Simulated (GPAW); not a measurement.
# Core-hole calculation of the Sn K edge in SnSe (Fm-3m)

What does one-electron theory with a core hole give for the Sn K edge of SnSe (Fm-3m)?

Program: GPAW 26.7.0. Level of theory: X-ray absorption from dipole matrix elements to empty bands, plane-wave PAW LDA. Results are calculated unless marked as measured.

This is a report of a sequence of runs, with most program output left out.

### 1. The starting structure

The structure is cubic, space group Fm-3m (No. 225). The conventional cell has a = 6.020 Å, b = 6.020 Å, c = 6.020 Å, α = 90.00°, β = 90.00°, γ = 90.00°. Nearest to Sn lie 6 Se at 3.01 Å. Nearest to Se lie 6 Sn at 3.01 Å. Farther neighbours and most contacts between anions are not listed.

### 2. The field without a hole

The ground state comes first: it tells whether the system has a gap, which decides how the excited electron is treated.

The input, scf.py:

```python
import numpy as np
from ase import Atoms
from ase.parallel import parprint, paropen
from gpaw import GPAW, PW, FermiDirac, Mixer, MixerDif, setup_paths
from gpaw.test import gen
setup_paths.insert(0, '.')
gen('Sn', name='nch1s', xcname='LDA', corehole=(1, 0, 0), write_xml=True)
from gpaw.mpi import world
world.barrier()

atoms = Atoms('SnSe',
    cell=[[0, 3.01, 3.01],
     [3.01, 0, 3.01],
     [3.01, 3.01, 0]],
    scaled_positions=[[0, 0, 0],
     [0.5, 0.5, 0.5]],
    pbc=True)
atoms.calc = calc = GPAW(legacy_gpaw=True, mode=PW(430), xc='LDA', setups={0: 'nch1s'},
    kpts={'size': (7, 7, 7), 'gamma': True}, occupations=FermiDirac(0.05),
    charge=0, mixer=Mixer(0.1, 5, 50), maxiter=150,
    convergence={'density': 0.0001}, txt='scf.txt')
energy = atoms.get_potential_energy() + calc.get_reference_energy()
ef = calc.get_fermi_level()
out = dict(energy=energy, fermi=ef, forces=atoms.get_forces().tolist())
parprint(f'all-electron energy {energy:.4f} eV, Fermi level {ef:.4f} eV')
ev = np.array([[calc.get_eigenvalues(k, s) for k in range(len(calc.get_ibz_k_points()))] for s in range(calc.get_number_of_spins())])
out['homo'], out['lumo'], out['counts'] = ev[ev < ef].max(), ev[ev > ef].min(), sorted(set((ev < ef).sum((0, 2)).tolist()))
out['filled'] = (ev[:, 0] < ef).sum(1).tolist()
import json
with paropen('out.json', 'w') as f:
    json.dump(out, f)
```

Started as:

```bash
OMP_NUM_THREADS=1 mpirun -n 4 gpaw python scf.py
```

The job ended after 11 s (4 MPI ranks of Intel Xeon Platinum 8488C (Sapphire Rapids), shared host; peak memory 0.16 GiB; 37 s of CPU time).

The mesh shows a gap of 0.73 eV, so the hole is first treated in a charged cell, without the excited electron.

### 3. Spectrum without a core hole, Sn atom 1

This cheap baseline ignores the attraction of the hole: it shows the absorber's empty states as they are in the ground state. The data set with a hole of occupation 0 only carries the core orbital.

The absorber has 6 Se at 3.01 Å (octahedral, site symmetry m-3m).

The input, xas.py:

```python
import numpy as np
from ase import Atoms
from ase.parallel import parprint, paropen
from gpaw import GPAW, PW, FermiDirac, Mixer, MixerDif, setup_paths
from gpaw.test import gen
setup_paths.insert(0, '.')
gen('Sn', name='nch1s', xcname='LDA', corehole=(1, 0, 0), write_xml=True)
from gpaw.mpi import world
world.barrier()

atoms = Atoms('SnSe',
    cell=[[0, 3.01, 3.01],
     [3.01, 0, 3.01],
     [3.01, 3.01, 0]],
    scaled_positions=[[0, 0, 0],
     [0.5, 0.5, 0.5]],
    pbc=True)
atoms.calc = calc = GPAW(legacy_gpaw=True, mode=PW(430), xc='LDA', setups={0: 'nch1s'},
    kpts={'size': (7, 7, 7), 'gamma': True}, occupations=FermiDirac(0.02),
    charge=0, mixer=Mixer(0.1, 5, 50), maxiter=150,
    convergence={'density': 0.0001}, txt='scf.txt')
energy = atoms.get_potential_energy() + calc.get_reference_energy()
ef = calc.get_fermi_level()
out = dict(energy=energy, fermi=ef, forces=atoms.get_forces().tolist())
parprint(f'all-electron energy {energy:.4f} eV, Fermi level {ef:.4f} eV')
ev = np.array([[calc.get_eigenvalues(k, s) for k in range(len(calc.get_ibz_k_points()))] for s in range(calc.get_number_of_spins())])
out['homo'], out['lumo'], out['counts'] = ev[ev < ef].max(), ev[ev > ef].min(), sorted(set((ev < ef).sum((0, 2)).tolist()))
out['filled'] = (ev[:, 0] < ef).sum(1).tolist()

from ase.units import Ha
from gpaw.xas import dipole_matrix_elements
nb = int(calc.get_number_of_electrons() / 2) + 36
top = nb
nscf = calc.fixed_density(kpts={'size': (4, 4, 4), 'gamma': True},
    convergence={'eigenstates': 1.0}, txt='nscf.txt')
nscf.diagonalize_full_hamiltonian(nbands=nb)
cell = atoms.cell.array
ops = [cell.T @ U.T @ np.linalg.inv(cell.T) for U in nscf.wfs.kd.symmetry.op_scc]
filled = [10]  # bands filled in the ground state, by spin
E = np.arange(-25, 34, 0.1)
fwhm = np.interp(E, [4, 25], [8.49, 8.49])
Y, X, zero, highest = 0, 0, 1e9, 1e9
for spin in range(nscf.get_number_of_spins()):
    wfs = nscf.wfs
    A = dipole_matrix_elements(wfs.setups[0])
    eps = np.zeros((wfs.kd.nibzkpts, nb))
    d = np.zeros((3, A.shape[1], wfs.kd.nibzkpts, nb), complex)
    for kpt in wfs.kpt_u:
        if kpt.s == spin and 0 in kpt.P_ani:
            eps[kpt.k] = kpt.eps_n * Ha
            d[:, :, kpt.k] = (kpt.weight * wfs.nspins / 2) ** 0.5 * np.inner(A, kpt.P_ani[0])
    world.sum(eps)
    world.sum(d)
    T = np.einsum('amkn,bmkn->abkn', d, d.conj()).real
    T = sum(np.einsum('ai,ijkn,bj->abkn', R, T, R) for R in ops) / len(ops)
    empty = np.ones_like(eps, bool) & (np.arange(nb) >= filled[spin])
    zero, highest = min(zero, eps[empty].min()), min(highest, eps[:, top - 1].min())
    lines = [(eps, T, empty)] if spin == 0 else lines + [(eps, T, empty)]
for eps, T, empty in lines:
    f = np.einsum('aakn->akn', T).reshape(3, -1)
    x = eps.ravel() - zero
    w = np.interp(x, E, fwhm) / 2.35482
    g = np.exp(-0.5 * ((E[:, None] - x) / w) ** 2) / (w * (2 * np.pi) ** 0.5)
    Y = Y + (f * empty.ravel()) @ g.T
    X = X + (f * ~empty.ravel()) @ g.T
out.update(E=E.round(2).tolist(), xas=Y.tolist(), xes=X.tolist(), zero=zero, valid=highest - zero, nk=len(eps), nb=nb)
for i in range(0, len(E), 10):
    parprint(f'{E[i]:7.2f}', *(f'{v:10.3e}' for v in Y[:, i]))
import json
with paropen('out.json', 'w') as f:
    json.dump(out, f)
```

Started as:

```bash
OMP_NUM_THREADS=1 mpirun -n 4 gpaw python xas.py
```

It took 17 s on 4 MPI ranks; peak memory 0.32 GiB.

The Sn K spectrum, Sn atom 1, no core hole (energy from the lowest empty level; intensity scaled to a mean of 1 over the first 20 eV):

| E (eV) | intensity |
| --- | --- |
| -2.0 | 0.61 |
| -1.0 | 0.81 |
| 0.0 | 1.01 |
| 1.0 | 1.18 |
| 2.0 | 1.31 |
| 3.0 | 1.37 |
| 4.0 | 1.36 |
| 5.0 | 1.30 |
| 6.0 | 1.21 |
| 7.0 | 1.10 |
| 8.0 | 1.00 |
| 9.0 | 0.92 |
| 10.0 | 0.87 |
| 11.0 | 0.83 |
| 12.0 | 0.82 |
| 13.0 | 0.82 |
| 14.0 | 0.82 |
| 15.0 | 0.82 |
| 16.0 | 0.83 |
| 17.0 | 0.83 |
| 18.0 | 0.83 |
| 19.0 | 0.83 |
| 20.0 | 0.84 |
| 21.0 | 0.86 |
| 22.0 | 0.89 |
| 23.0 | 0.92 |
| 24.0 | 0.95 |
| 25.0 | 0.96 |
| 26.0 | 0.96 |
| 27.0 | 0.95 |
| 28.0 | 0.92 |
| 29.0 | 0.88 |
| 30.0 | 0.83 |
| 31.0 | 0.78 |
| 32.0 | 0.74 |

Main maxima below 28 eV (height): 3.4 eV (1.37) and 25.6 eV (0.96). A K edge sees empty p states on the absorber.

The same matrix elements for filled bands give the Sn K emission of Sn atom 1 (ground-state approximation; energy from the lowest empty level, largest value 1):

| E (eV) | emission |
| --- | --- |
| -24.00 | 0.00 |
| -23.25 | 0.00 |
| -22.50 | 0.00 |
| -21.75 | 0.00 |
| -21.00 | 0.00 |
| -20.25 | 0.00 |
| -19.50 | 0.01 |
| -18.75 | 0.01 |
| -18.00 | 0.01 |
| -17.25 | 0.02 |
| -16.50 | 0.02 |
| -15.75 | 0.03 |
| -15.00 | 0.03 |
| -14.25 | 0.04 |
| -13.50 | 0.06 |
| -12.75 | 0.08 |
| -12.00 | 0.10 |
| -11.25 | 0.14 |
| -10.50 | 0.20 |
| -9.75 | 0.27 |
| -9.00 | 0.35 |
| -8.25 | 0.45 |
| -7.50 | 0.57 |
| -6.75 | 0.68 |
| -6.00 | 0.79 |
| -5.25 | 0.89 |
| -4.50 | 0.96 |
| -3.75 | 0.99 |
| -3.00 | 1.00 |
| -2.25 | 0.96 |
| -1.50 | 0.90 |
| -0.75 | 0.80 |
| 0.00 | 0.69 |
| 0.75 | 0.58 |
| 1.50 | 0.46 |
| 2.25 | 0.36 |
| 3.00 | 0.27 |

Emission maxima: -3.4 eV (1.00).

### 4. Reference energy of the supercell

The photon energy needs a difference of total energies, so the cell and mesh of the coming hole run are first run without a hole.

scf.py, as its differences from that of step 2:

```diff
@@ -10,11 +10,21 @@
 
-atoms = Atoms('SnSe',
-    cell=[[0, 3.01, 3.01],
-     [3.01, 0, 3.01],
-     [3.01, 3.01, 0]],
+atoms = Atoms('Sn6Se6',
+    cell=[[3.01, 6.02, 3.01],
+     [6.02, -3.01, -3.01],
+     [-3.01, 6.02, -3.01]],
     scaled_positions=[[0, 0, 0],
-     [0.5, 0.5, 0.5]],
+     [0.5, 0.33333333, 0.16666667],
+     [0, 0.66666667, 0.33333333],
+     [0, 0.33333333, 0.66666667],
+     [0.5, 0.66666667, 0.83333333],
+     [0.5, 0, 0.5],
+     [0.75, 0, 0.75],
+     [0.25, 0.33333333, 0.91666667],
+     [0.75, 0.66666667, 0.08333333],
+     [0.75, 0.33333333, 0.41666667],
+     [0.25, 0.66666667, 0.58333333],
+     [0.25, 0, 0.25]],
     pbc=True)
 atoms.calc = calc = GPAW(legacy_gpaw=True, mode=PW(430), xc='LDA', setups={0: 'nch1s'},
-    kpts={'size': (7, 7, 7), 'gamma': True}, occupations=FermiDirac(0.05),
+    kpts={'size': (2, 2, 2), 'gamma': True}, occupations=FermiDirac(0.02),
     charge=0, mixer=Mixer(0.1, 5, 50), maxiter=150,
```

Started as:

```bash
OMP_NUM_THREADS=1 mpirun -n 4 gpaw python scf.py
```

Elapsed: 32 s, on 4 MPI ranks; peak memory 0.25 GiB.

Reference energy: -1403354.251 eV with the cores included.

### 5. Spectrum with FCH, Sn atom 1

The holes are 7.4 Å apart. In GPAW the data set carries the hole's charge, so charge=0 means a charged cell and charge=-1 a neutral one. The excited electron is left out and a uniform background balances the charge. After the field has converged, empty bands are computed with the density fixed and the dipole matrix elements are summed.

xas.py, as its differences from that of step 3:

```diff
@@ -6,3 +6,3 @@
 setup_paths.insert(0, '.')
-gen('Sn', name='nch1s', xcname='LDA', corehole=(1, 0, 0), write_xml=True)
+gen('Sn', name='fch1s', xcname='LDA', corehole=(1, 0, 1), write_xml=True)
 from gpaw.mpi import world
@@ -10,11 +10,21 @@
 
-atoms = Atoms('SnSe',
-    cell=[[0, 3.01, 3.01],
-     [3.01, 0, 3.01],
-     [3.01, 3.01, 0]],
+atoms = Atoms('Sn6Se6',
+    cell=[[3.01, 6.02, 3.01],
+     [6.02, -3.01, -3.01],
+     [-3.01, 6.02, -3.01]],
     scaled_positions=[[0, 0, 0],
-     [0.5, 0.5, 0.5]],
+     [0.5, 0.33333333, 0.16666667],
+     [0, 0.66666667, 0.33333333],
+     [0, 0.33333333, 0.66666667],
+     [0.5, 0.66666667, 0.83333333],
+     [0.5, 0, 0.5],
+     [0.75, 0, 0.75],
+     [0.25, 0.33333333, 0.91666667],
+     [0.75, 0.66666667, 0.08333333],
+     [0.75, 0.33333333, 0.41666667],
+     [0.25, 0.66666667, 0.58333333],
+     [0.25, 0, 0.25]],
     pbc=True)
-atoms.calc = calc = GPAW(legacy_gpaw=True, mode=PW(430), xc='LDA', setups={0: 'nch1s'},
-    kpts={'size': (7, 7, 7), 'gamma': True}, occupations=FermiDirac(0.02),
+atoms.calc = calc = GPAW(legacy_gpaw=True, mode=PW(430), xc='LDA', setups={0: 'fch1s'},
+    kpts={'size': (2, 2, 2), 'gamma': True}, occupations=FermiDirac(0.02),
     charge=0, mixer=Mixer(0.1, 5, 50), maxiter=150,
@@ -31,11 +41,10 @@
 from gpaw.xas import dipole_matrix_elements
-nb = int(calc.get_number_of_electrons() / 2) + 36
-top = nb
-nscf = calc.fixed_density(kpts={'size': (4, 4, 4), 'gamma': True},
-    convergence={'eigenstates': 1.0}, txt='nscf.txt')
-nscf.diagonalize_full_hamiltonian(nbands=nb)
+nb = int(calc.get_number_of_electrons() / 2) + 197
+top, nb = nb, nb + 8 + nb // 12
+nscf = calc.fixed_density(kpts={'size': (2, 3, 3), 'gamma': True}, nbands=nb,
+    convergence={'bands': top, 'eigenstates': 1e-5}, maxiter=60, txt='nscf.txt')
 cell = atoms.cell.array
 ops = [cell.T @ U.T @ np.linalg.inv(cell.T) for U in nscf.wfs.kd.symmetry.op_scc]
-filled = [10]  # bands filled in the ground state, by spin
-E = np.arange(-25, 34, 0.1)
+filled = [60]  # bands filled in the ground state, by spin
+E = np.arange(-6, 34, 0.1)
 fwhm = np.interp(E, [4, 25], [8.49, 8.49])
```

Started as:

```bash
OMP_NUM_THREADS=1 mpirun -n 4 gpaw python xas.py
```

It took 2.9 min on 4 MPI ranks; peak memory 0.46 GiB; 12 min of CPU time.

The Sn K spectrum, Sn atom 1, full core hole (charged cell) (energy from the lowest empty level; intensity scaled to a mean of 1 over the first 20 eV):

| E (eV) | intensity |
| --- | --- |
| -2.0 | 0.83 |
| -1.5 | 0.94 |
| -1.0 | 1.05 |
| -0.5 | 1.15 |
| 0.0 | 1.25 |
| 0.5 | 1.33 |
| 1.0 | 1.39 |
| 1.5 | 1.43 |
| 2.0 | 1.46 |
| 2.5 | 1.46 |
| 3.0 | 1.45 |
| 3.5 | 1.41 |
| 4.0 | 1.37 |
| 4.5 | 1.31 |
| 5.0 | 1.25 |
| 5.5 | 1.18 |
| 6.0 | 1.12 |
| 6.5 | 1.05 |
| 7.0 | 0.99 |
| 7.5 | 0.94 |
| 8.0 | 0.89 |
| 8.5 | 0.86 |
| 9.0 | 0.83 |
| 9.5 | 0.81 |
| 10.0 | 0.79 |
| 10.5 | 0.79 |
| 11.0 | 0.78 |
| 11.5 | 0.79 |
| 12.0 | 0.79 |
| 12.5 | 0.80 |
| 13.0 | 0.80 |
| 13.5 | 0.81 |
| 14.0 | 0.82 |
| 14.5 | 0.82 |
| 15.0 | 0.83 |
| 15.5 | 0.83 |
| 16.0 | 0.84 |
| 16.5 | 0.84 |
| 17.0 | 0.84 |
| 17.5 | 0.84 |
| 18.0 | 0.85 |
| 18.5 | 0.85 |
| 19.0 | 0.86 |
| 19.5 | 0.86 |
| 20.0 | 0.87 |
| 20.5 | 0.88 |
| 21.0 | 0.89 |
| 21.5 | 0.91 |
| 22.0 | 0.92 |
| 22.5 | 0.93 |
| 23.0 | 0.95 |
| 23.5 | 0.96 |
| 24.0 | 0.97 |
| 24.5 | 0.98 |
| 25.0 | 0.98 |
| 25.5 | 0.98 |
| 26.0 | 0.97 |
| 26.5 | 0.97 |
| 27.0 | 0.95 |
| 27.5 | 0.94 |
| 28.0 | 0.93 |
| 28.5 | 0.91 |
| 29.0 | 0.89 |
| 29.5 | 0.88 |
| 30.0 | 0.86 |
| 30.5 | 0.84 |
| 31.0 | 0.83 |
| 31.5 | 0.81 |
| 32.0 | 0.80 |

Main maxima below 28 eV (height): 2.4 eV (1.46) and 25.2 eV (0.98). 

### 6. Spectrum with XCH, Sn atom 1

The holes are 7.4 Å apart. In GPAW the data set carries the hole's charge, so charge=0 means a charged cell and charge=-1 a neutral one. The excited electron is kept in the cell, where it fills the lowest empty states and screens the hole. After the field has converged, empty bands are computed with the density fixed and the dipole matrix elements are summed.

Changed against the first core-hole run: core hole to XCH, with the smearing that suits a partly filled band.

xas.py, as its differences from that of step 5:

```diff
@@ -28,4 +28,4 @@
 atoms.calc = calc = GPAW(legacy_gpaw=True, mode=PW(430), xc='LDA', setups={0: 'fch1s'},
-    kpts={'size': (2, 2, 2), 'gamma': True}, occupations=FermiDirac(0.02),
-    charge=0, mixer=Mixer(0.1, 5, 50), maxiter=150,
+    kpts={'size': (2, 2, 2), 'gamma': True}, occupations=FermiDirac(0.04),
+    charge=-1, mixer=Mixer(0.1, 5, 50), maxiter=150,
     convergence={'density': 0.0001}, txt='scf.txt')
```

The job ended after 2.9 min (4 MPI ranks; peak memory 0.46 GiB; 12 min of CPU time).

| E (eV) | first run | this run |
| --- | --- | --- |
| -2.0 | 0.83 | 0.82 |
| -1.0 | 1.05 | 1.04 |
| 0.0 | 1.25 | 1.23 |
| 1.0 | 1.39 | 1.38 |
| 2.0 | 1.46 | 1.45 |
| 3.0 | 1.45 | 1.44 |
| 4.0 | 1.37 | 1.37 |
| 5.0 | 1.25 | 1.25 |
| 6.0 | 1.12 | 1.12 |
| 7.0 | 0.99 | 1.00 |
| 8.0 | 0.89 | 0.90 |
| 9.0 | 0.83 | 0.84 |
| 10.0 | 0.79 | 0.80 |
| 11.0 | 0.78 | 0.79 |
| 12.0 | 0.79 | 0.79 |
| 13.0 | 0.80 | 0.80 |
| 14.0 | 0.82 | 0.82 |
| 15.0 | 0.83 | 0.83 |
| 16.0 | 0.84 | 0.84 |
| 17.0 | 0.84 | 0.84 |
| 18.0 | 0.85 | 0.85 |
| 19.0 | 0.86 | 0.85 |
| 20.0 | 0.87 | 0.87 |
| 21.0 | 0.89 | 0.89 |
| 22.0 | 0.92 | 0.92 |
| 23.0 | 0.95 | 0.95 |
| 24.0 | 0.97 | 0.97 |
| 25.0 | 0.98 | 0.98 |
| 26.0 | 0.97 | 0.97 |
| 27.0 | 0.95 | 0.95 |
| 28.0 | 0.93 | 0.93 |
| 29.0 | 0.89 | 0.89 |
| 30.0 | 0.86 | 0.86 |
| 31.0 | 0.83 | 0.83 |
| 32.0 | 0.80 | 0.80 |

Against the first run the r.m.s. difference is 0 %. The highest intensity below 24 eV stays at 2.4 eV.

The photon energy of the zero moves by +0.29 eV.

### 7. Supercell without a hole, the energy reference

The cell and mesh change for the next run, so it gets a reference energy of its own.

scf.py, as its differences from that of step 4:

```diff
@@ -10,21 +10,15 @@
 
-atoms = Atoms('Sn6Se6',
-    cell=[[3.01, 6.02, 3.01],
-     [6.02, -3.01, -3.01],
-     [-3.01, 6.02, -3.01]],
+atoms = Atoms('Sn3Se3',
+    cell=[[0, -3.01, -3.01],
+     [0, -3.01, 3.01],
+     [-9.03, 0, 3.01]],
     scaled_positions=[[0, 0, 0],
-     [0.5, 0.33333333, 0.16666667],
-     [0, 0.66666667, 0.33333333],
-     [0, 0.33333333, 0.66666667],
-     [0.5, 0.66666667, 0.83333333],
-     [0.5, 0, 0.5],
-     [0.75, 0, 0.75],
-     [0.25, 0.33333333, 0.91666667],
-     [0.75, 0.66666667, 0.08333333],
-     [0.75, 0.33333333, 0.41666667],
-     [0.25, 0.66666667, 0.58333333],
-     [0.25, 0, 0.25]],
+     [0.66666667, 0.33333333, 0.33333333],
+     [0.33333333, 0.66666667, 0.66666667],
+     [0.83333333, 0.16666667, 0.66666667],
+     [0.5, 0.5, 0],
+     [0.16666667, 0.83333333, 0.33333333]],
     pbc=True)
 atoms.calc = calc = GPAW(legacy_gpaw=True, mode=PW(430), xc='LDA', setups={0: 'nch1s'},
-    kpts={'size': (2, 2, 2), 'gamma': True}, occupations=FermiDirac(0.02),
+    kpts={'size': (3, 3, 3), 'gamma': True}, occupations=FermiDirac(0.02),
     charge=0, mixer=Mixer(0.1, 5, 50), maxiter=150,
```

Started as:

```bash
OMP_NUM_THREADS=1 mpirun -n 4 gpaw python scf.py
```

Wall time 25 s (4 MPI ranks); peak memory 0.26 GiB.

### 8. Spectrum with FCH, Sn atom 1

A smaller cell brings the holes closer; here they are 4.3 Å apart.

Changed against the first core-hole run: supercell atoms from 12 to 6; the field's mesh follows (2×2×2 to 3×3×3).

xas.py, as its differences from that of step 6:

```diff
@@ -10,22 +10,16 @@
 
-atoms = Atoms('Sn6Se6',
-    cell=[[3.01, 6.02, 3.01],
-     [6.02, -3.01, -3.01],
-     [-3.01, 6.02, -3.01]],
+atoms = Atoms('Sn3Se3',
+    cell=[[0, -3.01, -3.01],
+     [0, -3.01, 3.01],
+     [-9.03, 0, 3.01]],
     scaled_positions=[[0, 0, 0],
-     [0.5, 0.33333333, 0.16666667],
-     [0, 0.66666667, 0.33333333],
-     [0, 0.33333333, 0.66666667],
-     [0.5, 0.66666667, 0.83333333],
-     [0.5, 0, 0.5],
-     [0.75, 0, 0.75],
-     [0.25, 0.33333333, 0.91666667],
-     [0.75, 0.66666667, 0.08333333],
-     [0.75, 0.33333333, 0.41666667],
-     [0.25, 0.66666667, 0.58333333],
-     [0.25, 0, 0.25]],
+     [0.66666667, 0.33333333, 0.33333333],
+     [0.33333333, 0.66666667, 0.66666667],
+     [0.83333333, 0.16666667, 0.66666667],
+     [0.5, 0.5, 0],
+     [0.16666667, 0.83333333, 0.33333333]],
     pbc=True)
 atoms.calc = calc = GPAW(legacy_gpaw=True, mode=PW(430), xc='LDA', setups={0: 'fch1s'},
-    kpts={'size': (2, 2, 2), 'gamma': True}, occupations=FermiDirac(0.04),
-    charge=-1, mixer=Mixer(0.1, 5, 50), maxiter=150,
+    kpts={'size': (3, 3, 3), 'gamma': True}, occupations=FermiDirac(0.02),
+    charge=0, mixer=Mixer(0.1, 5, 50), maxiter=150,
     convergence={'density': 0.0001}, txt='scf.txt')
@@ -41,5 +35,5 @@
 from gpaw.xas import dipole_matrix_elements
-nb = int(calc.get_number_of_electrons() / 2) + 197
+nb = int(calc.get_number_of_electrons() / 2) + 100
 top, nb = nb, nb + 8 + nb // 12
-nscf = calc.fixed_density(kpts={'size': (2, 3, 3), 'gamma': True}, nbands=nb,
+nscf = calc.fixed_density(kpts={'size': (4, 4, 4), 'gamma': True}, nbands=nb,
     convergence={'bands': top, 'eigenstates': 1e-5}, maxiter=60, txt='nscf.txt')
@@ -47,3 +41,3 @@
 ops = [cell.T @ U.T @ np.linalg.inv(cell.T) for U in nscf.wfs.kd.symmetry.op_scc]
-filled = [60]  # bands filled in the ground state, by spin
+filled = [30]  # bands filled in the ground state, by spin
 E = np.arange(-6, 34, 0.1)
```

Started as:

```bash
OMP_NUM_THREADS=1 mpirun -n 4 gpaw python xas.py
```

It took 2 min on 4 MPI ranks; peak memory 0.41 GiB; 7.8 min of CPU time.

These settings depart from the first run's and aren't meant as converged.

The scaled spectrum changes by 3 % r.m.s. The highest intensity below 24 eV goes from 2.4 eV (1.46) to 2.6 eV (1.43).

| E (eV) | first run | this run |
| --- | --- | --- |
| -2.0 | 0.83 | 0.76 |
| -0.5 | 1.15 | 1.08 |
| 1.0 | 1.39 | 1.33 |
| 2.5 | 1.46 | 1.43 |
| 4.0 | 1.37 | 1.36 |
| 5.5 | 1.18 | 1.18 |
| 7.0 | 0.99 | 1.00 |
| 8.5 | 0.86 | 0.86 |
| 10.0 | 0.79 | 0.80 |
| 11.5 | 0.79 | 0.80 |
| 13.0 | 0.80 | 0.81 |
| 14.5 | 0.82 | 0.83 |
| 16.0 | 0.84 | 0.85 |
| 17.5 | 0.84 | 0.86 |
| 19.0 | 0.86 | 0.88 |
| 20.5 | 0.88 | 0.91 |
| 22.0 | 0.92 | 0.95 |
| 23.5 | 0.96 | 0.99 |
| 25.0 | 0.98 | 1.00 |
| 26.5 | 0.97 | 0.98 |
| 28.0 | 0.93 | 0.93 |
| 29.5 | 0.88 | 0.89 |
| 31.0 | 0.83 | 0.85 |

[end of part 1 of 2]

[Logs are printed without paths, hosts, clocks, repeated set-up lines and the standing remarks that a program may print on its own settings, such as how far it seeks lower states.]

[Hosts, paths, dates, database ids (printed as entryN), source tags and the programs' standing remarks are cut or masked in the printed files.]

[Lists of maxima count a maximum above −3 eV only where it reaches 4 % of the highest in the window and stands out from its surroundings by 2 % of it (1.5 % where it reaches 55 %); shoulders and weaker maxima are passed over, and of the rest the first, up to two pre-edge ones and the few strongest are named.]
